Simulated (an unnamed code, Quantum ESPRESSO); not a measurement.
# Ca(111), 4 layers, one monolayer of Cl on fcc sites: capacitance across a vacuum gap, part 3 of 7

Aim: potential against charge for Ca(111), 4 layers, one monolayer of Cl on fcc sites facing a metal electrode, and the capacitance that follows.

Quantum ESPRESSO 7.5; plane-wave DFT, PBE, GBRV ultrasoft pseudopotentials; geometry by the unnamed code with PAW datasets.

So far. Step 3 (SCF with pw.x: charge -0.0404 e): Inside the slab this potential holds the local part of the pseudopotentials, which can be repulsive at the nuclei; only its value in the vacuum has a meaning of its own. Step 3 (SCF with pw.x: charge -0.0404 e): Gauss's law asks for a slope of 180.95 q/A = -0.542 eV/Å in the gap; the run gives -0.541.

## 4. Self-consistent run: charge -0.0202 e

The charge is stepped; where the run before has converged, its density is the start.

File q1.in:

```
&control
  prefix = 'q1'
  outdir = './out'
  pseudo_dir = './pseudo'
  calculation = 'scf'
  tprnfor = .true.
/
&system
  ibrav = 0
  nat = 5
  ntyp = 2
  ecutwfc = 40
  ecutrho = 200
  occupations = 'smearing'
  smearing = 'mv'
  degauss = 0.02
  assume_isolated = 'esm'
  esm_bc = 'bc3'
  tot_charge = -0.0202
/
&electrons
  conv_thr = 1e-08
  mixing_beta = 0.4
  electron_maxstep = 120
  mixing_mode = 'local-TF'
  startingpot = 'file'
/
ATOMIC_SPECIES
  Ca  40.0780  ca_pbe_v1.uspp.F.UPF
  Cl  35.4500  cl_pbe_v1.4.uspp.F.UPF
CELL_PARAMETERS angstrom
  3.94565583902055 0.00000000000000 0.00000000000000
  1.97282791951028 3.41703819118220 0.00000000000000
  0.00000000000000 0.00000000000000 27.66484350620000
ATOMIC_POSITIONS crystal
  Ca  -0.000000000000 -0.000000000000 -0.123620380539
  Ca  0.333333333333 0.333333333333 -0.007168809039
  Ca  0.666666666667 0.666666666667 0.108813171680
  Ca  -0.000000000000 -0.000000000000 0.227892579153
  Cl  0.333333333333 0.333333333333 0.282905575809
K_POINTS automatic
  6 6 1 0 0 0
```

Command:

```sh
$ cp -r out/q0.save out/q1.save
$ OMP_NUM_THREADS=1 mpirun -n 2 pw.x -nk 2 -in q1.in > q1.out
```

Output:

```text
[banner, memory and clock lines left out]
Program PWSCF v.7.5 starts
[...]
Message from routine setup:
[...]
number of electrons       =        47.02
     number of Kohn-Sham states=           28
     kinetic-energy cutoff     =      40.0000  Ry
     charge density cutoff     =     200.0000  Ry
[...]
number of k points=     7  Marzari-Vanderbilt smearing, width (Ry)=  0.0200
[...]
Dense  grid:   120235 G-vectors     FFT dimensions: (  36,  36, 240)
[...]
The initial density is read from file :
[...]
negative rho (up, down):  1.493E-02 0.000E+00
     Starting wfcs are   44 randomized atomic wfcs
[...]
negative rho (up, down):  1.515E-02 0.000E+00
[...]
estimated scf accuracy    <       1.03584081 Ry
[...]
negative rho (up, down):  1.559E-02 0.000E+00
[...]
estimated scf accuracy    <       0.21690011 Ry
[...]
negative rho (up, down):  1.558E-02 0.000E+00
[...]
estimated scf accuracy    <       0.02375496 Ry
[...]
negative rho (up, down):  1.507E-02 0.000E+00
[...]
estimated scf accuracy    <       0.01362530 Ry
[...]
negative rho (up, down):  1.485E-02 0.000E+00
[...]
estimated scf accuracy    <       0.00448198 Ry
[...]
negative rho (up, down):  1.487E-02 0.000E+00
[...]
estimated scf accuracy    <       0.00190632 Ry
[...]
negative rho (up, down):  1.492E-02 0.000E+00
[...]
estimated scf accuracy    <       0.00586087 Ry
[...]
negative rho (up, down):  1.496E-02 0.000E+00
[...]
estimated scf accuracy    <       0.01050387 Ry
[...]
negative rho (up, down):  1.496E-02 0.000E+00
[...]
estimated scf accuracy    <       0.00175330 Ry
[...]
negative rho (up, down):  1.498E-02 0.000E+00
[...]
estimated scf accuracy    <       0.00138698 Ry
[...]
negative rho (up, down):  1.499E-02 0.000E+00
[...]
estimated scf accuracy    <       0.00104842 Ry
[...]
negative rho (up, down):  1.498E-02 0.000E+00
[...]
estimated scf accuracy    <       0.00022444 Ry
[...]
negative rho (up, down):  1.499E-02 0.000E+00
[...]
estimated scf accuracy    <       0.00014780 Ry
[...]
negative rho (up, down):  1.500E-02 0.000E+00
[...]
estimated scf accuracy    <       0.00023498 Ry
[...]
negative rho (up, down):  1.493E-02 0.000E+00
[...]
estimated scf accuracy    <       0.00017340 Ry
[...]
negative rho (up, down):  1.492E-02 0.000E+00
[...]
estimated scf accuracy    <       0.00005026 Ry
[...]
negative rho (up, down):  1.493E-02 0.000E+00
[...]
estimated scf accuracy    <       0.00007626 Ry
[...]
negative rho (up, down):  1.491E-02 0.000E+00
[...]
estimated scf accuracy    <       0.00008356 Ry
[...]
negative rho (up, down):  1.490E-02 0.000E+00
[...]
estimated scf accuracy    <       0.00004471 Ry
[...]
negative rho (up, down):  1.491E-02 0.000E+00
[...]
estimated scf accuracy    <       0.00002271 Ry
[...]
negative rho (up, down):  1.491E-02 0.000E+00
[...]
estimated scf accuracy    <       0.00001181 Ry
[...]
negative rho (up, down):  1.491E-02 0.000E+00
[...]
estimated scf accuracy    <       0.00001545 Ry
[...]
negative rho (up, down):  1.494E-02 0.000E+00
[...]
estimated scf accuracy    <       0.00001289 Ry
[...]
negative rho (up, down):  1.492E-02 0.000E+00
[...]
estimated scf accuracy    <       0.00001429 Ry
[...]
negative rho (up, down):  1.492E-02 0.000E+00
[...]
estimated scf accuracy    <       0.00000075 Ry
[...]
negative rho (up, down):  1.492E-02 0.000E+00
[...]
estimated scf accuracy    <       0.00000076 Ry
[...]
negative rho (up, down):  1.492E-02 0.000E+00
[...]
estimated scf accuracy    <       0.00000026 Ry
[...]
negative rho (up, down):  1.494E-02 0.000E+00
[...]
estimated scf accuracy    <       0.00000028 Ry
[...]
negative rho (up, down):  1.494E-02 0.000E+00
[...]
estimated scf accuracy    <       0.00000071 Ry
[...]
negative rho (up, down):  1.494E-02 0.000E+00
[...]
estimated scf accuracy    <       0.00000017 Ry
[...]
negative rho (up, down):  1.494E-02 0.000E+00
[...]
estimated scf accuracy    <       0.00000003 Ry
[...]
negative rho (up, down):  1.494E-02 0.000E+00
[...]
estimated scf accuracy    <       0.00000002 Ry
[...]
negative rho (up, down):  1.494E-02 0.000E+00
[...]
the Fermi energy is    -2.5271 ev
!    total energy              =    -333.20956517 Ry
     estimated scf accuracy    <          7.3E-09 Ry
     smearing contrib. (-TS)   =      -0.00436229 Ry
     internal energy E=F+TS    =    -333.20520288 Ry
[...]
one-electron contribution =  -20018.10016899 Ry
     hartree contribution      =   10000.04086888 Ry
     xc contribution           =     -56.62157693 Ry
     ewald contribution        =    9741.47567415 Ry
     convergence has been achieved in  33 iterations
     negative rho (up, down):  1.494E-02 0.000E+00
[...]
Total force =     0.006274     Total SCF correction =     0.000226
[...]
```

Numbers from this step:

```
Fermi energy                                                   : -2.527 eV
vacuum line at the lower end of the cell, over the Fermi level : 2.970 eV
slope of the potential above                                   : -0.2704 eV/Å
vacuum line at the upper end of the cell, over the Fermi level : 2.528 eV
```

The electrode's potential over the Fermi level goes from 1.017 to 2.528 eV, the far face's from 2.968 to 2.970 eV.

## 5. Self-consistent run

q2.in, as its differences from the input of step 4:

```diff
@@ -1,3 +1,3 @@
 &control
-  prefix = 'q1'
+  prefix = 'q2'
   outdir = './out'
@@ -18,3 +18,3 @@
   esm_bc = 'bc3'
-  tot_charge = -0.0202
+  tot_charge = 0.0
 /
```

Command:

```sh
$ cp -r out/q1.save out/q2.save
$ OMP_NUM_THREADS=1 mpirun -n 2 pw.x -nk 2 -in q2.in > q2.out
```

Output:

```text
[banner, memory and clock lines left out]
Program PWSCF v.7.5 starts
[...]
Message from routine setup:
[...]
number of electrons       =        47.00
     number of Kohn-Sham states=           29
     kinetic-energy cutoff     =      40.0000  Ry
     charge density cutoff     =     200.0000  Ry
[...]
number of k points=     7  Marzari-Vanderbilt smearing, width (Ry)=  0.0200
[...]
Dense  grid:   120235 G-vectors     FFT dimensions: (  36,  36, 240)
[...]
The initial density is read from file :
[...]
negative rho (up, down):  1.494E-02 0.000E+00
     Starting wfcs are   44 randomized atomic wfcs
[...]
negative rho (up, down):  1.513E-02 0.000E+00
[...]
estimated scf accuracy    <       1.00824190 Ry
[...]
negative rho (up, down):  1.562E-02 0.000E+00
[...]
estimated scf accuracy    <       0.19269082 Ry
[...]
negative rho (up, down):  1.564E-02 0.000E+00
[...]
estimated scf accuracy    <       0.01582398 Ry
[...]
negative rho (up, down):  1.526E-02 0.000E+00
[...]
estimated scf accuracy    <       0.01013844 Ry
[...]
negative rho (up, down):  1.489E-02 0.000E+00
[...]
estimated scf accuracy    <       0.00376065 Ry
[...]
negative rho (up, down):  1.490E-02 0.000E+00
[...]
estimated scf accuracy    <       0.00815112 Ry
[...]
negative rho (up, down):  1.495E-02 0.000E+00
[...]
estimated scf accuracy    <       0.00193040 Ry
[...]
negative rho (up, down):  1.499E-02 0.000E+00
[...]
estimated scf accuracy    <       0.00209502 Ry
[...]
negative rho (up, down):  1.494E-02 0.000E+00
[...]
estimated scf accuracy    <       0.00116150 Ry
[...]
negative rho (up, down):  1.495E-02 0.000E+00
[...]
estimated scf accuracy    <       0.00036542 Ry
[...]
negative rho (up, down):  1.494E-02 0.000E+00
[...]
estimated scf accuracy    <       0.00026312 Ry
[...]
negative rho (up, down):  1.493E-02 0.000E+00
[...]
estimated scf accuracy    <       0.00015535 Ry
[...]
negative rho (up, down):  1.492E-02 0.000E+00
[...]
estimated scf accuracy    <       0.00022913 Ry
[...]
negative rho (up, down):  1.490E-02 0.000E+00
[...]
estimated scf accuracy    <       0.00031330 Ry
[...]
negative rho (up, down):  1.493E-02 0.000E+00
[...]
estimated scf accuracy    <       0.00019858 Ry
[...]
negative rho (up, down):  1.494E-02 0.000E+00
[...]
estimated scf accuracy    <       0.00010610 Ry
[...]
negative rho (up, down):  1.493E-02 0.000E+00
[...]
estimated scf accuracy    <       0.00011603 Ry
[...]
negative rho (up, down):  1.492E-02 0.000E+00
[...]
estimated scf accuracy    <       0.00009530 Ry
[...]
negative rho (up, down):  1.493E-02 0.000E+00
[...]
estimated scf accuracy    <       0.00007933 Ry
[...]
negative rho (up, down):  1.495E-02 0.000E+00
[...]
estimated scf accuracy    <       0.00012724 Ry
[...]
negative rho (up, down):  1.494E-02 0.000E+00
[...]
estimated scf accuracy    <       0.00002566 Ry
[...]
negative rho (up, down):  1.494E-02 0.000E+00
[...]
estimated scf accuracy    <       0.00000785 Ry
[...]
negative rho (up, down):  1.494E-02 0.000E+00
[...]
estimated scf accuracy    <       0.00000547 Ry
[...]
negative rho (up, down):  1.493E-02 0.000E+00
[...]
estimated scf accuracy    <       0.00001141 Ry
[...]
negative rho (up, down):  1.494E-02 0.000E+00
[...]
estimated scf accuracy    <       0.00001098 Ry
[...]
negative rho (up, down):  1.494E-02 0.000E+00
[...]
estimated scf accuracy    <       0.00000827 Ry
[...]
negative rho (up, down):  1.495E-02 0.000E+00
[...]
estimated scf accuracy    <       0.00000646 Ry
[...]
negative rho (up, down):  1.494E-02 0.000E+00
[...]
estimated scf accuracy    <       0.00000355 Ry
[...]
negative rho (up, down):  1.495E-02 0.000E+00
[...]
estimated scf accuracy    <       0.00000025 Ry
[...]
negative rho (up, down):  1.494E-02 0.000E+00
[...]
estimated scf accuracy    <       0.00000243 Ry
[...]
negative rho (up, down):  1.495E-02 0.000E+00
[...]
estimated scf accuracy    <       0.00000120 Ry
[...]
negative rho (up, down):  1.495E-02 0.000E+00
[...]
estimated scf accuracy    <       0.00000018 Ry
[...]
negative rho (up, down):  1.495E-02 0.000E+00
[...]
estimated scf accuracy    <       0.00000014 Ry
[...]
negative rho (up, down):  1.496E-02 0.000E+00
[...]
estimated scf accuracy    <       0.00000003 Ry
[...]
negative rho (up, down):  1.496E-02 0.000E+00
[...]
estimated scf accuracy    <       0.00000005 Ry
[...]
negative rho (up, down):  1.496E-02 0.000E+00
[...]
estimated scf accuracy    <       0.00000003 Ry
[...]
negative rho (up, down):  1.496E-02 0.000E+00
[...]
estimated scf accuracy    <       0.00000002 Ry
[...]
negative rho (up, down):  1.496E-02 0.000E+00
[...]
the Fermi energy is    -4.0559 ev
!    total energy              =    -333.20467148 Ry
     estimated scf accuracy    <          1.6E-09 Ry
     smearing contrib. (-TS)   =      -0.00439959 Ry
     internal energy E=F+TS    =    -333.20027189 Ry
[...]
one-electron contribution =  -20012.92017058 Ry
     hartree contribution      =    9994.85533270 Ry
     xc contribution           =     -56.61110817 Ry
     ewald contribution        =    9741.47567415 Ry
     convergence has been achieved in  38 iterations
     negative rho (up, down):  1.496E-02 0.000E+00
[...]
Total force =     0.004014     Total SCF correction =     0.000148
[...]
```

This step gave:

| Property | Result |
| --- | --- |
| Fermi energy | -4.056 eV |
| vacuum line at the lower end of the cell, over the Fermi level | 2.971 eV |
| slope of the potential above | 8.33e-6 eV/Å |
| vacuum line at the upper end of the cell, over the Fermi level | 4.056 eV |

The run needed 38 iterations to bring the estimated error under 1e-08 Ry.

The electrode's potential over the Fermi level goes from 2.528 to 4.056 eV, the far face's from 2.970 to 2.971 eV.

## 6. Ground state: charge 0.0202 e

q3.in, as its differences from the input of step 5:

```diff
@@ -1,3 +1,3 @@
 &control
-  prefix = 'q2'
+  prefix = 'q3'
   outdir = './out'
@@ -18,3 +18,3 @@
   esm_bc = 'bc3'
-  tot_charge = 0.0
+  tot_charge = 0.0202
 /
```

Command:

```sh
$ cp -r out/q2.save out/q3.save
$ OMP_NUM_THREADS=1 mpirun -n 2 pw.x -nk 2 -in q3.in > q3.out
```

Output:

```text
[banner, memory and clock lines left out]
Program PWSCF v.7.5 starts
[...]
Message from routine setup:
[...]
number of electrons       =        46.98
     number of Kohn-Sham states=           28
     kinetic-energy cutoff     =      40.0000  Ry
     charge density cutoff     =     200.0000  Ry
[...]
number of k points=     7  Marzari-Vanderbilt smearing, width (Ry)=  0.0200
[...]
Dense  grid:   120235 G-vectors     FFT dimensions: (  36,  36, 240)
[...]
The initial density is read from file :
[...]
negative rho (up, down):  1.495E-02 0.000E+00
     Starting wfcs are   44 randomized atomic wfcs
[...]
negative rho (up, down):  1.519E-02 0.000E+00
[...]
estimated scf accuracy    <       1.00333349 Ry
[...]
negative rho (up, down):  1.567E-02 0.000E+00
[...]
estimated scf accuracy    <       0.19877454 Ry
[...]
negative rho (up, down):  1.559E-02 0.000E+00
[...]
estimated scf accuracy    <       0.02072158 Ry
[...]
negative rho (up, down):  1.509E-02 0.000E+00
[...]
estimated scf accuracy    <       0.01208006 Ry
[...]
negative rho (up, down):  1.490E-02 0.000E+00
[...]
estimated scf accuracy    <       0.00510124 Ry
[...]
negative rho (up, down):  1.488E-02 0.000E+00
[...]
estimated scf accuracy    <       0.03462814 Ry
[...]
negative rho (up, down):  1.492E-02 0.000E+00
[...]
estimated scf accuracy    <       0.00266707 Ry
[...]
negative rho (up, down):  1.497E-02 0.000E+00
[...]
estimated scf accuracy    <       0.00565330 Ry
[...]
negative rho (up, down):  1.497E-02 0.000E+00
[...]
estimated scf accuracy    <       0.00327003 Ry
[...]
negative rho (up, down):  1.493E-02 0.000E+00
[...]
estimated scf accuracy    <       0.00353565 Ry
[...]
negative rho (up, down):  1.494E-02 0.000E+00
[...]
estimated scf accuracy    <       0.00155489 Ry
[...]
negative rho (up, down):  1.494E-02 0.000E+00
[...]
estimated scf accuracy    <       0.00195425 Ry
[...]
negative rho (up, down):  1.494E-02 0.000E+00
[...]
estimated scf accuracy    <       0.00004971 Ry
[...]
negative rho (up, down):  1.494E-02 0.000E+00
[...]
estimated scf accuracy    <       0.00000462 Ry
[...]
negative rho (up, down):  1.494E-02 0.000E+00
[...]
estimated scf accuracy    <       0.00000079 Ry
[...]
negative rho (up, down):  1.494E-02 0.000E+00
[...]
estimated scf accuracy    <       0.00000092 Ry
[...]
negative rho (up, down):  1.496E-02 0.000E+00
[...]
estimated scf accuracy    <       0.00000131 Ry
[...]
negative rho (up, down):  1.496E-02 0.000E+00
[...]
estimated scf accuracy    <       0.00000047 Ry
[...]
negative rho (up, down):  1.496E-02 0.000E+00
[...]
estimated scf accuracy    <       0.00000012 Ry
[...]
negative rho (up, down):  1.496E-02 0.000E+00
[...]
estimated scf accuracy    <       0.00000005 Ry
[...]
negative rho (up, down):  1.496E-02 0.000E+00
[...]
estimated scf accuracy    <       0.00000002 Ry
[...]
negative rho (up, down):  1.497E-02 0.000E+00
[...]
the Fermi energy is    -5.5975 ev
!    total energy              =    -333.19750422 Ry
     estimated scf accuracy    <          9.2E-09 Ry
     smearing contrib. (-TS)   =      -0.00444212 Ry
     internal energy E=F+TS    =    -333.19306210 Ry
[...]
one-electron contribution =  -20007.70360247 Ry
     hartree contribution      =    9989.63519811 Ry
     xc contribution           =     -56.60033189 Ry
     ewald contribution        =    9741.47567415 Ry
     convergence has been achieved in  46 iterations
     negative rho (up, down):  1.497E-02 0.000E+00
[...]
Total force =     0.007013     Total SCF correction =     0.000401
[...]
```

Numbers from this step:

```
Fermi energy                                                   : -5.598 eV
vacuum line at the lower end of the cell, over the Fermi level : 2.974 eV
slope of the potential above                                   : 0.2704 eV/Å
vacuum line at the upper end of the cell, over the Fermi level : 5.597 eV
```

The electrode's potential over the Fermi level goes from 4.056 to 5.597 eV, the far face's from 2.971 to 2.974 eV.

(Continued in part 4 of 7.)

[Logs are printed without paths, hosts, clocks, repeated set-up lines and the standing remarks that a program may print on its own settings, such as how far it seeks lower states.]

[Hosts, paths, dates, database ids (printed as entryN), source tags and the programs' standing remarks are cut or masked in the printed files.]

[Maps of the electrostatic potential energy from the unnamed code leave out the sawtooth potential of an applied field or a dipole correction, so their vacuum need not be flat; planar profiles and work functions include it.]
